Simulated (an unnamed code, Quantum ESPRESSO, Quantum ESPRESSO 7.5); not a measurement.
# Ballistic transmission: vacuum gap of 5.0 Å between two Au(100) faces

How well does the junction conduct in the ballistic limit? It is: vacuum gap of 5.0 Å between two Au(100) faces.

Method: plane-wave DFT, PBE, JTH PAW pseudopotentials (cross-check by the unnamed code with PAW datasets), in Quantum ESPRESSO 7.5.

**1. The starting structure**

The cell holds 12 atoms: 12 Au. Its edges and angles: a = 2.949 Å, b = 2.949 Å, c = 27.935 Å, α = 90.0°, β = 90.0°, γ = 90.0°. It derives from Au. Regions: left lead, 6 atoms (6 Au); right lead, 6 atoms (6 Au). The structure is stacked along c, and the current runs across the ab planes.

**2. Self-consistent run**

One periodic cell holds a stretch of lead, the junction and more lead; the atoms stay as built.

scf.in reads:

```
&control
  prefix = 'scf'
  outdir = './out'
  pseudo_dir = './pseudo'
  calculation = 'scf'
  tprnfor = .true.
/
&system
  ibrav = 0
  nat = 12
  ntyp = 1
  ecutwfc = 45
  ecutrho = 360
  occupations = 'smearing'
  smearing = 'mv'
  degauss = 0.01
/
&electrons
  conv_thr = 1e-07
  mixing_beta = 0.25
  electron_maxstep = 120
  mixing_mode = 'local-TF'
/
ATOMIC_SPECIES
  Au  196.9666  Au.GGA_PBE-JTH.UPF
CELL_PARAMETERS angstrom
  2.94863527754790 0.00000000000000 0.00000000000000
  0.00000000000000 2.94863527754790 0.00000000000000
  0.00000000000000 0.00000000000000 27.93500000000000
ATOMIC_POSITIONS crystal
  Au  0.000000000000 0.000000000000 0.000000000000
  Au  0.500000000000 0.500000000000 0.074637551459
  Au  0.000000000000 0.000000000000 0.149275102917
  Au  0.500000000000 0.500000000000 0.223912654376
  Au  0.000000000000 0.000000000000 0.298550205835
  Au  0.500000000000 0.500000000000 0.373187757294
  Au  0.000000000000 0.000000000000 0.552174691248
  Au  0.500000000000 0.500000000000 0.626812242706
  Au  0.000000000000 0.000000000000 0.701449794165
  Au  0.500000000000 0.500000000000 0.776087345624
  Au  0.000000000000 0.000000000000 0.850724897083
  Au  0.500000000000 0.500000000000 0.925362448541
K_POINTS automatic
  8 8 1 0 0 0
```

Started as:

```bash
$ OMP_NUM_THREADS=1 mpirun -n 4 pw.x -nk 4 -in scf.in > scf.out
```

Output:

```text
Program PWSCF v.7.5 starts
[citation notice left out]

     Parallel version (MPI & OpenMP), running on       4 processor cores
     Number of MPI processes:                 4
     Threads/MPI process:                     1

     MPI processes distributed on     1 nodes
[...]
Current dimensions of program PWSCF are:
     Max number of different atomic species (ntypx) = 10
     Max number of k-points (npk) =  40000
     Max angular momentum in pseudopotentials (lmaxx) =  4
     file Au.GGA_PBE-JTH.UPF: wavefunction(s)  6S 0S 6P 0P 5D 0D renormalized
     Message from routine setup:
     using ibrav=0 with symmetry is DISCOURAGED, use correct ibrav instead

     K-points division:     npool     =       4
     Subspace diagonalization in iterative solution of the eigenvalue problem:
     a serial algorithm will be used

     G-vector sticks info
     --------------------
     sticks:   dense  smooth     PW     G-vecs:    dense   smooth      PW
     Sum         885     437    137               189099    66805   11759

     Using Slab Decomposition

     bravais-lattice index     =            0
     lattice parameter (alat)  =       5.5721  a.u.
     unit-cell volume          =    1639.0318 (a.u.)^3
     number of atoms/cell      =           12
     number of atomic types    =            1
     number of electrons       =       132.00
     number of Kohn-Sham states=           79
     kinetic-energy cutoff     =      45.0000  Ry
     charge density cutoff     =     360.0000  Ry
     scf convergence threshold =      1.0E-07
     mixing beta               =       0.2500
     number of iterations used =            8  local-TF  mixing
     Exchange-correlation= SLA PW PBX PBC
                           (   1   4   3   4   0   0   0)

     celldm(1)=   5.572113  celldm(2)=   0.000000  celldm(3)=   0.000000
     celldm(4)=   0.000000  celldm(5)=   0.000000  celldm(6)=   0.000000

     crystal axes: (cart. coord. in units of alat)
               a(1) = (   1.000000   0.000000   0.000000 )
               a(2) = (   0.000000   1.000000   0.000000 )
               a(3) = (   0.000000   0.000000   9.473874 )

     reciprocal axes: (cart. coord. in units 2 pi/alat)
               b(1) = (  1.000000  0.000000  0.000000 )
               b(2) = (  0.000000  1.000000  0.000000 )
               b(3) = (  0.000000  0.000000  0.105553 )

     PseudoPot. # 1 for Au read from file:
     ./pseudo/Au.GGA_PBE-JTH.UPF
     Pseudo is Projector augmented-wave + core cor, Zval = 11.0
     Generated using ATOMPAW code
     Shape of augmentation charge: SINC**2
     Using radial grid of 1127 points,  6 beta functions with:
                l(1) =   0
                l(2) =   0
                l(3) =   1
                l(4) =   1
                l(5) =   2
                l(6) =   2
     Q(r) pseudized with 0 coefficients

     atomic species   valence    mass     pseudopotential
     Au               11.00   196.96660     Au( 1.00)

      8 Sym. Ops. (no inversion) found

   Cartesian axes

     site n.     atom                  positions (alat units)
         1        Au     tau(   1) = (   0.0000000   0.0000000   0.0000000  )
         2        Au     tau(   2) = (   0.5000000   0.5000000   0.7071068  )
         3        Au     tau(   3) = (   0.0000000   0.0000000   1.4142136  )
         4        Au     tau(   4) = (   0.5000000   0.5000000   2.1213203  )
         5        Au     tau(   5) = (   0.0000000   0.0000000   2.8284271  )
         6        Au     tau(   6) = (   0.5000000   0.5000000   3.5355339  )
         7        Au     tau(   7) = (   0.0000000   0.0000000   5.2312336  )
         8        Au     tau(   8) = (   0.5000000   0.5000000   5.9383404  )
         9        Au     tau(   9) = (   0.0000000   0.0000000   6.6454472  )
        10        Au     tau(  10) = (   0.5000000   0.5000000   7.3525540  )
        11        Au     tau(  11) = (   0.0000000   0.0000000   8.0596607  )
        12        Au     tau(  12) = (   0.5000000   0.5000000   8.7667675  )

     number of k points=    15  Marzari-Vanderbilt smearing, width (Ry)=  0.0100
                       cart. coord. in units 2pi/alat
        k(    1) = (   0.0000000   0.0000000   0.0000000), wk =   0.0312500
        k(    2) = (   0.0000000   0.1250000   0.0000000), wk =   0.1250000
        k(    3) = (   0.0000000   0.2500000   0.0000000), wk =   0.1250000
        k(    4) = (   0.0000000   0.3750000   0.0000000), wk =   0.1250000
        k(    5) = (   0.0000000  -0.5000000   0.0000000), wk =   0.0625000
        k(    6) = (   0.1250000   0.1250000   0.0000000), wk =   0.1250000
        k(    7) = (   0.1250000   0.2500000   0.0000000), wk =   0.2500000
        k(    8) = (   0.1250000   0.3750000   0.0000000), wk =   0.2500000
        k(    9) = (   0.1250000  -0.5000000   0.0000000), wk =   0.1250000
        k(   10) = (   0.2500000   0.2500000   0.0000000), wk =   0.1250000
[...]
k(   15) = (  -0.5000000  -0.5000000   0.0000000), wk =   0.0312500

     Dense  grid:   189099 G-vectors     FFT dimensions: (  36,  36, 320)

     Smooth grid:    66805 G-vectors     FFT dimensions: (  24,  24, 225)

     Estimated max dynamical RAM per process >     345.77 MB

     Estimated total dynamical RAM >       1.22 GB

     Initial potential from superposition of free atoms

     starting charge     131.9987, renormalised to     132.0000
     Starting wfcs are  216 randomized atomic wfcs
     Checking if some PAW data can be deallocated...

     total cpu time spent up to now is        6.2 secs

     per-process dynamical memory:   160.4 Mb

     Self-consistent Calculation

     iteration #  1     ecut=    45.00 Ry     beta= 0.25
     Davidson diagonalization with overlap
     ethr =  1.00E-02,  avg # of iterations =  2.9

     Threshold (ethr) on eigenvalues was too large:
     Diagonalizing with lowered threshold

     Davidson diagonalization with overlap
     ethr =  5.18E-04,  avg # of iterations =  5.1

     total cpu time spent up to now is       16.5 secs

     total energy              =   -9301.67774858 Ry
     estimated scf accuracy    <       0.75260165 Ry

     iteration #  2     ecut=    45.00 Ry     beta= 0.25
[...]
total energy              =   -9301.53495201 Ry
     estimated scf accuracy    <       0.41703719 Ry

     iteration #  3     ecut=    45.00 Ry     beta= 0.25
[...]
total energy              =   -9301.61496510 Ry
     estimated scf accuracy    <       0.02286252 Ry

[...]
estimated scf accuracy    <       0.00002861 Ry

     iteration # 12     ecut=    45.00 Ry     beta= 0.25
[...]
total energy              =   -9301.61550312 Ry
     estimated scf accuracy    <       0.00000056 Ry

     iteration # 13     ecut=    45.00 Ry     beta= 0.25
[...]
total energy              =   -9301.61550621 Ry
     estimated scf accuracy    <       0.00000288 Ry

     iteration # 14     ecut=    45.00 Ry     beta= 0.25
[...]
total energy              =   -9301.61550311 Ry
     estimated scf accuracy    <       0.00000266 Ry

     iteration # 15     ecut=    45.00 Ry     beta= 0.25
[...]
total energy              =   -9301.61550315 Ry
     estimated scf accuracy    <       0.00000036 Ry

     iteration # 16     ecut=    45.00 Ry     beta= 0.25
[...]
End of self-consistent calculation

          k = 0.0000 0.0000 0.0000 (  8317 PWs)   bands (ev):

     3.4530   3.6742   4.0234   4.4993   5.0478   5.6183   6.0577   6.1203
     6.1991   6.2329   6.4045   6.4850   6.5862   6.5995   6.6099   6.7892
     6.9998   7.2318   7.4729   7.7073   7.9187   8.0765   8.1817   8.2267
     8.2688   8.2688   8.3717   8.3717   8.5327   8.5327   8.7630   8.7630
     8.9470   8.9761   9.0363   9.0363   9.1330   9.2351   9.3496   9.3496
     9.4172   9.4781   9.5799   9.6084   9.6594   9.6775   9.6884   9.6884
     9.7350   9.8470   9.9750  10.0324  10.0324  10.1127  10.2528  10.2927
    10.3616  10.3616  10.3854  10.5074  10.5897  10.6314  10.6314  10.7101
    10.7112  10.8253  10.8253  10.9275  10.9275  11.4776  12.3513  13.7709
    14.0155  18.5896  18.8975  21.3148  21.7427  22.7033  22.7035

          k = 0.0000 0.1250 0.0000 (  8300 PWs)   bands (ev):

     3.7896   4.0006   4.3327   4.7835   5.3018   5.8407   6.2596   6.3121
     6.3896   6.4246   6.6094   6.6887   6.7699   6.7738   6.8263   6.9939
     7.1865   7.3886   7.5964   7.7964   7.9701   8.0845   8.1220   8.3540
     8.3577   8.3606   8.4027   8.4333   8.5078   8.5406   8.5466   8.5532
     8.5995   8.7127   8.7478   8.9109   9.0618   9.1379   9.3349   9.3786
     9.3788   9.4549   9.4806   9.5093   9.5577   9.5995   9.6057   9.6137
     9.7444   9.7478   9.8130   9.8294   9.9541  10.0425  10.0549  10.1671
    10.1716  10.2501  10.3327  10.3478  10.4666  10.5426  10.5782  10.6794
    10.7874  10.8272  10.8585  10.8695  11.3847  12.4598  13.2191  14.7372
    14.7793  18.2663  18.7383  20.6503  20.6892  21.4414  21.8660

          k = 0.0000 0.2500 0.0000 (  8320 PWs)   bands (ev):

     4.7141   4.8690   5.1046   5.4116   5.7486   6.0843   6.3709   6.5687
     6.6523   6.6550   6.9588   6.9663   7.2506   7.3422   7.4900   7.7003
     7.9100   7.9432   8.0224   8.1581   8.1757   8.2333   8.2524   8.3143
     8.3680   8.3933   8.4549   8.4996   8.5012   8.5080   8.5159   8.5407
     8.5771   8.5880   8.6251   8.6625   8.6969   8.7804   8.8078   8.9402
     8.9528   9.1106   9.2608   9.2633   9.2981   9.3270   9.5282   9.5383
     9.7533   9.7767   9.7984   9.8032   9.8849   9.8996   9.9707   9.9772
    10.1147  10.2638  10.3883  10.4173  10.5706  10.6178  10.6900  10.7080
    10.7691  10.7722  10.8868  11.7749  12.5718  13.8011  14.6339  15.9134
    16.6737  17.0343  17.2009  17.8183  18.3818  19.2040  19.9533

          k = 0.0000 0.3750 0.0000 (  8300 PWs)   bands (ev):

     5.7954   5.8018   5.8659   5.8878   5.9423   6.0554   6.2277   6.4376
     6.6722   6.8980   7.1311   7.1465   7.7807   7.7905   7.8120   7.8964
     7.9643   8.0949   8.1172   8.1991   8.2891   8.3331   8.3333   8.3365
     8.3374   8.3696   8.4158   8.4317   8.4343   8.5250   8.5831   8.5869
     8.5908   8.6801   8.7945   8.8081   8.8648   8.8692   9.0329   9.0594
     9.1937   9.2695   9.2717   9.3137   9.5169   9.5511   9.6528   9.7222
     9.9576  10.0960  10.1342  10.1563  10.2511  10.3518  10.3609  10.4397
    10.5092  10.5411  10.5844  10.6582  10.6663  10.6693  10.7025  10.7323
    10.7878  10.9488  11.7503  12.8505  13.7926  14.2816  14.5268  14.8242
    15.2218  15.3940  16.0927  16.1983  16.9120  17.3595  18.1702

          k = 0.0000-0.5000 0.0000 (  8336 PWs)   bands (ev):

     5.8786   5.8786   6.0061   6.0061   6.2054   6.2054   6.4789   6.4789
     6.7769   6.7769   7.2122   7.2122   7.9040   7.9040   8.0177   8.0177
     8.1006   8.1006   8.1209   8.1209   8.1832   8.1832   8.1946   8.1946
     8.2382   8.2382   8.3392   8.3392   8.4140   8.4140   8.4941   8.4941
     8.7049   8.7049   8.7067   8.7067   8.9329   8.9329   9.1582   9.1582
     9.2465   9.2465   9.7254   9.7254   9.7345   9.7345   9.9905   9.9905
    10.2415  10.2415  10.2464  10.2464  10.4529  10.4529  10.5942  10.5942
    10.6062  10.6062  10.6629  10.6629  12.0253  12.0253  12.1603  12.1603
    12.2331  12.2331  12.2528  12.2529  12.3825  12.3825  12.7865  12.7865
    14.8222  14.8222  15.7149  15.7149  16.4617  16.4617  17.6106

          k = 0.1250 0.1250 0.0000 (  8317 PWs)   bands (ev):

     4.1211   4.3248   4.6448   5.0787   5.5783   6.1047   6.5310   6.5438
     6.6421   6.7005   6.7677   6.8350   6.9378   7.0564   7.0711   7.0859
     7.2570   7.4404   7.6233   7.7853   7.8959   7.9349   7.9424   8.2988
     8.3180   8.4625   8.4959   8.4974   8.5315   8.5328   8.5371   8.5476
     8.5807   8.6074   8.6392   8.7760   8.9600   9.0202   9.1877   9.2432
     9.2638   9.2719   9.3010   9.3201   9.3684   9.4734   9.5467   9.5524
     9.6529   9.7040   9.7416   9.7986   9.9323   9.9534   9.9973  10.1269
    10.1374  10.1958  10.3239  10.3293  10.3609  10.3658  10.6065  10.6275
    10.8099  10.8783  10.9231  11.4150  11.9736  13.0056  13.7677  15.2677
    15.4806  18.2386  18.7407  20.5424  20.7315  21.5235  22.0747

[...]
the Fermi energy is    12.5491 ev

!    total energy              =   -9301.61550343 Ry
     total all-electron energy =     -9301.615503 Ry
     estimated scf accuracy    <          8.5E-09 Ry
     smearing contrib. (-TS)   =       0.00101749 Ry
     internal energy E=F+TS    =   -9301.61652091 Ry

     The total energy is F=E-TS. E is the sum of the following terms:
     one-electron contribution =    -562.35771054 Ry
     hartree contribution      =     434.43920371 Ry
     xc contribution           =    -133.54904701 Ry
     ewald contribution        =    -485.11245734 Ry
     one-center paw contrib.   =   -8555.03650974 Ry

     convergence has been achieved in  16 iterations

     Forces acting on atoms (cartesian axes, Ry/au):

     atom    1 type  1   force =     0.00000000    0.00000000   -0.00220822
     atom    2 type  1   force =     0.00000000    0.00000000    0.00151271
     atom    3 type  1   force =     0.00000000    0.00000000   -0.00107685
     atom    4 type  1   force =     0.00000000    0.00000000    0.00019088
     atom    5 type  1   force =     0.00000000    0.00000000    0.00252908
     atom    6 type  1   force =     0.00000000    0.00000000   -0.00342958
     atom    7 type  1   force =     0.00000000    0.00000000    0.00347256
     atom    8 type  1   force =     0.00000000    0.00000000   -0.00255663
     atom    9 type  1   force =     0.00000000    0.00000000   -0.00022852
     atom   10 type  1   force =     0.00000000    0.00000000    0.00098944
     atom   11 type  1   force =     0.00000000    0.00000000   -0.00154507
     atom   12 type  1   force =     0.00000000    0.00000000    0.00235021

     Total force =     0.007352     Total SCF correction =     0.000447

[...]
=------------------------------------------------------------------------------=
   JOB DONE.
=------------------------------------------------------------------------------=
```

The job ended after 1.9 min (4 MPI ranks of Intel Xeon 6975P-C (Granite Rapids), shared host; peak memory 1.3 GiB).

This step gave:

| Property | Result |
| --- | --- |
| free energy | -126554.9261 eV |
| Fermi energy | 12.55 eV |

The program's own clock; routines nest. Time by routine:

| routine | wall time (s) | calls |
| --- | --- | --- |
| PWSCF | 112.5 | 1 |
| electrons | 105.4 | 1 |
| c_bands | 82.21 | 17 |
| cegterg | 66.22 | 68 |
| h_psi | 37.06 | 449 |
| vloc_psi | 23.79 | 449 |
| fftw | 22.4 | 44368 |
| sum_band | 9.89 | 17 |
| calbec | 8.64 | 533 |
| PAW_pot | 8.24 | 17 |
| h_psi:calbec | 6.58 | 449 |
| add_vuspsi | 6.14 | 449 |
| s_psi | 6.08 | 449 |
| init_run | 6.06 | 1 |

The run needed 16 iterations to bring the estimated error under 1e-07 Ry; the largest force on any atom, held or free, is 0.09 eV/Å.

[end of part 1 of 3]

[Logs are printed without paths, hosts, clocks, repeated set-up lines and the standing remarks that a program may print on its own settings, such as how far it seeks lower states.]

[Hosts, paths, dates, database ids (printed as entryN), source tags and the programs' standing remarks are cut or masked in the printed files.]

[Maps of the electrostatic potential energy from the unnamed code leave out the sawtooth potential of an applied field or a dipole correction, so their vacuum need not be flat; planar profiles and work functions include it.]
